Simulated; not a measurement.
# Thickness series of a TaC/MoSe2/HfN junction, part 5 of 5

Wanted: T(E), the conductance and its decay constant for TaC/MoSe2/HfN. The lower electrode is TaC rock salt(111), the upper one HfN rock salt(111); the barrier is MoSe2 2H layers (two layers in the relaxed core). In the first transport cell, after relaxation, the nearest pair of electrode and barrier is C–Se at 3.30 Å, at a slant, too long for a bond, at the lower face and Hf–Se at 2.66 Å, along the normal, at the upper one. A gap without bonds adds to the barrier. All share a net of side 3.3 Å, which strains the lower electrode by +4.2 %, the upper one by +3.0 % and the barrier by +0.0 %, against typed lattice constants near PBE's. The first steps treat the bulk electrodes alone.

PBE+D3(BJ) DFT, plane waves, PAW files (the session's first sound run).

So far, transmission at the Fermi level (a spin, zone mean): step 5 (T(E) of the junction) 0.00231; step 6 (conductance, 36 atoms) 0.00241; step 7 (conductance, atomic planes in the barrier 12, gap between the electrodes 27.66 Å) 6.2e-6. Also channels of the lower lead: step 5 1.42; step 6 1.39.

## Step 9: A repeat with changed settings

This step: PBE DFT, plane waves, PAW files; ballistic transmission by layer matching between semi-infinite leads; changed: scf.initial_density.chi_scale = 0.0, crystal.symmetry = {"detect": false}.

System of this step: TaC/MoSe2/HfN. The cell holds 36 atoms: 8 C, 7 Ta, 4 Se, 2 Mo, 8 Hf and 7 N. Its edges and angles: a = 3.300 Å, b = 3.300 Å, c = 63.512 Å, α = 90.0°, β = 90.0°, γ = 120.0°. Regions: left electrode, 15 atoms (8 C and 7 Ta); barrier, 6 atoms (4 Se and 2 Mo); right electrode, 15 atoms (8 Hf and 7 N). Vacuum lies along c.

This run repeats an earlier one, its twin (the spectrum run, 6 atomic planes between the electrodes), with two settings changed (crystal.symmetry.detect, scf.initial_density.chi_scale; files written aside). It is meant to test whether the numerical route changes the result or only the time. Where the input is shown as a difference, that is against the step before, not the twin.

input.yaml reads:

```yaml
crystal:
  lattice:
    - [3.3, 0.0, 0.0]
    - [-1.65, 2.8578838325, 0.0]
    - [0.0, 0.0, 63.5120151378]
  atoms:
    - { symbol: C, position: [0.66666667, 0.33333333, 0.1102153661] }
    - { symbol: Ta, position: [0.0, 0.0, 0.1297162424] }
    - { symbol: C, position: [0.33333333, 0.66666667, 0.1492171186] }
    - { symbol: Ta, position: [0.66666667, 0.33333333, 0.1687179949] }
    - { symbol: C, position: [0.0, 0.0, 0.1882188712] }
    - { symbol: Ta, position: [0.33333333, 0.66666667, 0.2077197474] }
    - { symbol: C, position: [0.66666667, 0.33333333, 0.2272206237] }
    - { symbol: Ta, position: [0.0, 0.0, 0.2467215] }
    - { symbol: C, position: [0.33333333, 0.66666667, 0.2662223762] }
    - { symbol: Ta, position: [0.66666667, 0.33333333, 0.2857232525] }
    - { symbol: C, position: [0.0, 0.0, 0.3052241288] }
    - { symbol: Ta, position: [0.33333333, 0.66666667, 0.324725005] }
    - { symbol: C, position: [0.66666667, 0.33333333, 0.3442258813] }
    - { symbol: Ta, position: [0.0, 0.0, 0.3637267576] }
    - { symbol: C, position: [0.33333333, 0.66666667, 0.3769192089] }
    - { symbol: Se, position: [0.66666667, 0.33333333, 0.4194115864] }
    - { symbol: Mo, position: [0.33333333, 0.66666667, 0.4457608811] }
    - { symbol: Se, position: [0.66666667, 0.33333333, 0.4718950928] }
    - { symbol: Se, position: [0.33333333, 0.66666667, 0.5188662586] }
    - { symbol: Mo, position: [0.66666667, 0.33333333, 0.545146814] }
    - { symbol: Se, position: [0.33333333, 0.66666667, 0.5717009592] }
    - { symbol: Hf, position: [0.33333333, 0.66666667, 0.6135614221] }
    - { symbol: "N", position: [0.66666667, 0.33333333, 0.6298408494] }
    - { symbol: Hf, position: [0.0, 0.0, 0.6498365252] }
    - { symbol: "N", position: [0.33333333, 0.66666667, 0.6698322009] }
    - { symbol: Hf, position: [0.66666667, 0.33333333, 0.6898278766] }
    - { symbol: "N", position: [0.0, 0.0, 0.7098235523] }
    - { symbol: Hf, position: [0.33333333, 0.66666667, 0.7298192281] }
    - { symbol: "N", position: [0.66666667, 0.33333333, 0.7498149038] }
    - { symbol: Hf, position: [0.0, 0.0, 0.7698105795] }
    - { symbol: "N", position: [0.33333333, 0.66666667, 0.7898062553] }
    - { symbol: Hf, position: [0.66666667, 0.33333333, 0.809801931] }
    - { symbol: "N", position: [0.0, 0.0, 0.8297976067] }
    - { symbol: Hf, position: [0.33333333, 0.66666667, 0.8497932824] }
    - { symbol: "N", position: [0.66666667, 0.33333333, 0.8697889582] }
    - { symbol: Hf, position: [0.0, 0.0, 0.8897846339] }
  symmetry: { detect: false }
kpoints:
  mp_grid: { grid: [12, 12, 1] }
scf:
  occupations: { method: fermi_dirac, width: 0.1 }
  max_iter: 150
  initial_density: { chi_scale: 0.0 }
hamiltonian:
  xc: pbe
output:
  transmission:
    kmesh: [12, 12]
    e_range: [-2.5, 2.5]
    de: 0.1
    leads: [[6, 8], [28, 30]]
  dos: { projected: true, e_range: [-6, 5], de: 0.05 }
  write_potential: true
  write_density: true
  volumetric_format: npy
```

Command:

```bash
$ dft run input.yaml --threads 4 --pin off --max-ram 12288MiB --backend cpu --events-out ev --progress --plain --runs-dir out
```

Numbers of over 12 decimals in the logs are rounded to 6 here.

What it wrote:

```text
[...]
Crystal: 36 atoms, lattice volume = 598.983 Å³
Basis set: ecut = 420 eV, 11901 PW (Γ)
Bands: 275, of which v1, the nominal top of the filled ones, is band 229 counted from 1 (228 counted from 0)
Symmetry: 1 space group operations
k-points: 74 of 144 (time reversal used)
[...]
SCF iter   1: F=—  HF=-231843.122672 eV  |F-HF|=—  |Δ(HF+E_count)|=         —  Δρ=1.31e-1  dr2=1.04e3  ethr=3.10e-3  ⟨swp⟩=7.0  Hψ=82539  notcnv=0  defer=288
[...]
SCF iter  17: F=-231806.919610 eV  HF=-231806.919610 eV  |F-HF|=4.25e-9  |Δ(HF+E_count)|=  5.82e-11  Δρ=4.83e-7  dr2=6.58e-9  ethr=1.48e-11  ⟨swp⟩=1.9  Hψ=50501  notcnv=0
SCF 1 converged in 17 iterations: F = -231806.919610 eV  dr2 = 6.58e-9
[...]
transmission: 455 of 4514 steps passed
transmission: 906 of 4514 steps passed
[...]
transmission: 4514 of 4514 steps passed
WARN: The input density's exchange-correlation potential varies sharply where the density is thin. Do not read a vacuum level from v_tot or v_xc, or from such a field of the output density. On a cell that repeats whose density bears no net charge and no dipole along the vacuum's axis use v_es (v_loc + v_h of the components); under efield.dipole_correction with no amplitude use v_es + v_field, which holds any external [...]
SCF converged after 17 iterations
an eigenvalue changed by more than its tolerance at an iteration that met the thresholds in force, so the SCF went on 2 times: the last check was not made
the last check of whether an eigenvalue changes by more than its tolerance under the output density was not made (no_room)
Free energy (F): -231806.919610 eV
[...]
Internal energy: -231806.463855 eV  (E = F + TS)
E sigma→0 (E₀):  -231806.691732 eV
Entropy (-TS):   -0.455754 eV (-12.660 meV/atom)
Fermi energy:    13.768256 eV
[...]
--- Band table (eV; the first three rows and the last of 74) ---
  k-point 0: bands = [... 225 lower, 13.5366, 13.5366, 13.7306, 13.7467, 13.7467, 13.8550, 13.9007, 13.9476, ... 42 higher]
  k-point 1: bands = [... 225 lower, 13.4283, 13.5865, 13.6078, 13.7236, 13.7568, 13.8864, 13.9662, 14.0151, ... 42 higher]
  k-point 2: bands = [... 225 lower, 13.3077, 13.3163, 13.4888, 13.5711, 13.9348, 13.9430, 13.9489, 14.0805, ... 42 higher]
  k-point 73: bands = [... 225 lower, 13.1613, 13.5072, 13.5275, 13.6845, 13.9927, 14.2154, 14.2198, 14.8129, ... 42 higher]
--- Transmission ---
  basis      : 85 plane waves across, 61 finite elements along
  points     : 74, standing for a mesh of 12 x 12
[...]
channels       : 1.416667e0 a spin
[...]
slowest decay  : 0.1287 /Å at (0.3333, 0.3333)
[...]
channels       : 1.326389e0 a spin
[...]
slowest decay  : 0.2047 /Å at (0.3333, 0.3333)
  junction   : crystal 0 to crystal 1, 15.58 to 46.23 Å
    transmission   : 2.314306e-3 a spin
[...]
```

Run time: 26 min. Hardware: 4 threads of Arm Neoverse V1, shared host; peak memory 8.7 GiB.

This step gave:

```yaml
free_energy: -231806.9196 eV
fermi_energy: 13.77 eV
transmission_at_the_fermi_level_a_spin_zone_mean: 0.002314
channels_of_the_lower_lead: 1.417
channels_of_the_upper_lead: 1.326
potential_step_in_the_upper_lead: 37 meV
```

One spin. The transmission, zone mean by energy, zero at the Fermi level:

```csv
energy (eV),"transmission, zone mean"
-2.50,0.00146
-2.40,0.0793
-2.30,0.00200
-2.20,0.00103
-2.00,7.3e-4
-1.80,0.00865
-1.60,0.0104
-1.50,0.0106
-1.30,0.00117
-1.10,0.00375
-0.90,0.0104
-0.80,0.00606
-0.60,0.0169
-0.40,0.0102
-0.30,0.0315
-0.10,0.00394
0.00,0.00231
0.10,0.00172
0.30,0.00210
0.40,0.00212
0.60,0.00178
0.80,0.00310
0.90,0.00252
1.10,0.0117
1.30,0.0235
1.50,0.118
1.60,0.0439
1.80,0.109
2.00,0.121
2.10,0.270
2.20,0.204
2.30,0.210
2.50,0.211
```

One spin. Table of open channels, zone mean by energy, zero at the Fermi level:

```csv
energy (eV),lower lead,upper lead
-2.50,0.75,0.271
-2.40,0.667,0.312
-2.20,0.417,0.396
-2.10,0.375,0.396
-2.00,0.396,0.438
-1.80,0.438,0.521
-1.70,0.521,0.521
-1.60,0.549,0.729
-1.40,0.882,0.729
-1.30,0.944,0.729
-1.10,1.01,0.812
-1.00,1.01,0.812
-0.90,1.01,0.896
-0.70,1.18,1.10
-0.60,1.26,1.12
-0.50,1.25,1.12
-0.30,1.33,1.33
-0.20,1.24,1.33
-0.10,1.41,1.28
0.00,1.42,1.33
0.10,1.38,1.34
0.20,1.42,1.46
0.30,1.5,1.42
0.50,1.54,1.54
0.60,1.67,1.71
0.70,1.71,1.71
0.90,1.85,1.71
1.00,1.81,1.83
1.10,1.97,1.71
1.30,1.81,1.71
1.40,1.81,1.71
1.60,2.01,1.88
1.70,2.31,1.72
1.80,2.22,1.92
2.00,2.58,1.98
2.10,2.58,2.10
2.20,2.45,2.19
2.40,2.62,2.48
2.50,2.62,2.69
```

Transmission over k1 and k2. At 0.0000 eV from the Fermi level; zeros and values more than six decades under the largest are shown at that floor.

log10 of the mean of each cell; the least values stand at a floor. Values, 12 rows by 12 columns:
```
-4.0 -5.0 -5.0 -2.0 -2.0 -5.0 -5.0 -4.0 -4.6 -3.8 -3.8 -4.6
-5.0 -5.0 -5.9 -2.9 -1.7 -2.9 -5.9 -5.0 -5.0 -3.8 -7.7 -3.8
-2.6 -2.0 -2.9 -3.2 -3.2 -3.2 -3.2 -2.9 -2.0 -2.6 -3.8 -3.8
-5.0 -2.0 -1.7 -3.2 -2.4 -4.4 -2.4 -3.2 -1.7 -2.0 -5.0 -4.6
-4.0 -5.0 -2.9 -3.2 -4.4 -2.3 -2.3 -4.4 -3.2 -2.9 -5.0 -4.0
-5.3 -5.0 -5.9 -3.2 -2.4 -2.3 -7.7 -2.3 -2.4 -3.2 -5.9 -5.0
-4.0 -4.0 -5.0 -2.9 -3.2 -4.4 -2.3 -2.3 -4.4 -3.2 -2.9 -5.0
-5.0 -4.6 -5.0 -2.0 -1.7 -3.2 -2.4 -4.4 -2.4 -3.2 -1.7 -2.0
-2.6 -3.8 -3.8 -2.6 -2.0 -2.9 -3.2 -3.2 -3.2 -3.2 -2.9 -2.0
-5.0 -3.8 -7.7 -3.8 -5.0 -5.0 -5.9 -2.9 -1.7 -2.9 -5.9 -5.0
-4.0 -4.6 -3.8 -3.8 -4.6 -4.0 -5.0 -5.0 -2.0 -2.0 -5.0 -5.0
-5.3 -4.0 -5.0 -2.6 -5.0 -4.0 -5.3 -4.0 -5.0 -2.6 -5.0 -4.0
```
Columns: k1 (b1) from -0.5 to 0.417; rows upwards: k2 (b2) from -0.5 to 0.417.

Open channels of the lower lead over k1 and k2. At 0.0000 eV from the Fermi level.

Ten even steps from '_' (0.00) to '@' (3.00):
```
------****--------------
------******--------__--
********----********----
--****--**--**--****----
----**----@@@@----**----
------****@@@@@@****----
------**----@@@@----**--
------****--**--**--****
**----********----******
----__--------******----
----------------****----
------**----------**----
```
Columns: k1 (b1) from -0.5 to 0.417; rows upwards: k2 (b2) from -0.5 to 0.417.

Open channels of the upper lead over k1 and k2. At 0.0000 eV from the Fermi level.

Values, 12 rows by 12 columns:
```
1.00 1.00 1.00 2.00 2.00 1.00 1.00 1.00 1.00 1.00 1.00 1.00
1.00 1.00 1.00 1.00 2.00 1.00 1.00 1.00 1.00 1.00 0.00 1.00
2.00 2.00 1.00 1.00 2.00 2.00 1.00 1.00 2.00 2.00 1.00 1.00
1.00 2.00 2.00 2.00 1.00 2.00 1.00 2.00 2.00 2.00 1.00 1.00
1.00 1.00 1.00 2.00 2.00 2.00 2.00 2.00 2.00 1.00 1.00 1.00
1.00 1.00 1.00 1.00 1.00 2.00 2.00 2.00 1.00 1.00 1.00 1.00
1.00 1.00 1.00 1.00 2.00 2.00 2.00 2.00 2.00 2.00 1.00 1.00
1.00 1.00 1.00 2.00 2.00 2.00 1.00 2.00 1.00 2.00 2.00 2.00
2.00 1.00 1.00 2.00 2.00 1.00 1.00 2.00 2.00 1.00 1.00 2.00
1.00 1.00 0.00 1.00 1.00 1.00 1.00 1.00 2.00 1.00 1.00 1.00
1.00 1.00 1.00 1.00 1.00 1.00 1.00 1.00 2.00 2.00 1.00 1.00
1.00 1.00 1.00 2.00 1.00 1.00 1.00 1.00 1.00 2.00 1.00 1.00
```
Columns: k1 (b1) from -0.5 to 0.417; rows upwards: k2 (b2) from -0.5 to 0.417.

Projected DOS an atom over height of the atomic layer and energy from the Fermi level. Layers: C Ta C Ta C Ta C Ta C Ta C Ta C Ta C Se Mo Se Se Mo Se Hf N Hf N Hf N Hf N Hf N Hf N Hf N Hf; projections on atoms miss part of the total, and the computed bands can run out at the top of the range; a column is the mean of 3 neighbouring layers, the last of those left over.

Ten even steps from '_' (0.02 states/eV) to '@' (1.86 states/eV), each cell a mean:
```
::==--==::::..==::==--**
::++--++::++------++--++
::++--++::**==--::==::==
::==--==..**----..::..--
..--::--..::**::..::..==
..--..--..__++::..::..::
..::..::..__..::..::..::
..........____::......--
--......::::..--__....--
==......====__::....__--
==......==--....__..__::
::____..::++++..______::
..______..++::__________
--....__..==++__________
........::====__________
..........==++__________
==--::----====__________
--++++++======__::..--..
--******==::::..==::==--
::****++::====--**==++++
__::......==--**@@%%@@++
..::::::....++++==--++==
```
Columns: height of the atomic layer (Å) from 8.24 to 55.2 (not evenly spaced); rows upwards: energy from the Fermi level (eV) from -6 to 3.4.

The transmission at the Fermi level, both spins, is 0.00463 against 0.00463 in the twin: no change within 1 %, at 4.8 times the CPU time.

## Step 10: A repeat with changed settings

This step: PBE DFT, plane waves, PAW files; ballistic transmission by layer matching between semi-infinite leads; changed: output.transmission.kpoints = null, output.transmission.kmesh = [8, 8, 1].

This run repeats an earlier one, its twin (the conductance run, 6 atomic planes between the electrodes), with one setting changed (output.transmission.kmesh; files written aside). The setting was drawn as a possible misstep, on purpose. Where the input is shown as a difference, that is against the step before, not the twin.

input.yaml, as its differences from that of step 9:

```diff
@@ -42,3 +42,2 @@
     - { symbol: Hf, position: [0.0, 0.0, 0.8897846339] }
-  symmetry: { detect: false }
 kpoints:
@@ -48,3 +47,2 @@
   max_iter: 150
-  initial_density: { chi_scale: 0.0 }
 hamiltonian:
@@ -53,9 +51,5 @@
   transmission:
-    kmesh: [12, 12]
-    e_range: [-2.5, 2.5]
-    de: 0.1
+    kmesh: [8, 8, 1]
+    e_range: [-0.26, 0.27]
+    de: 0.0375
     leads: [[6, 8], [28, 30]]
-  dos: { projected: true, e_range: [-6, 5], de: 0.05 }
-  write_potential: true
-  write_density: true
-  volumetric_format: npy
```

What it wrote:

```text
Error: YAML parse error: error: line 52 column 5: invalid length 3, expected a tuple of size 2
  --> <input>:52:5
   |
50 | output:
51 |   transmission:
52 |     kmesh: [8, 8, 1]
   |     ^ invalid length 3, expected a tuple of size 2
53 |     e_range: [-0.26, 0.27]
54 |     de: 0.0375
   |
```

Run time: 0.02 s. Hardware: 4 threads; peak memory 0.022 GiB.

The input was rejected at the start.

The program's message: “Error: YAML parse error: error: line 52 column 5: invalid length 3, expected a tuple of size 2”

The change that led to it: output.transmission.kmesh = [8, 8, 1].

## Step 11: Results

| Item | Value |
| --- | --- |
| 1/G at 15.0 Å gap | 0.496 Ω um² |
| 1/G at 27.7 Å gap | 186 Ω um² |

What this shows: Two thicknesses are at hand, so there is no fit; between them it falls as exp(−βd) with β = 0.47 Å⁻¹. At the Fermi level the layers of the barrier in the wide-window run (6 planes) hold from 0.034 to 0.47 states an eV and atom. The program's largest error estimate on these conductances is 100 %, from the leads' potential steps, in the run that gave 5.4e9 S/m², so that value may be off by a large factor, and what is derived from it shares the doubt. In 2 of these 2 runs a lead's potential steps by more than 25 meV, which the program flags as too much. No spin-orbit coupling, phonons, disorder or image charges enter; the interfaces are ordered, one cell wide and lattice-matched by strain. Semilocal gaps are too small, which can bring a band edge of the barrier nearer to the Fermi level than it is.

[Logs are printed without paths, hosts, clocks, repeated set-up lines and the standing remarks that a program may print on its own settings, such as how far it seeks lower states.]

[Hosts, paths, dates, database ids (printed as entryN), source tags and the programs' standing remarks are cut or masked in the printed files.]
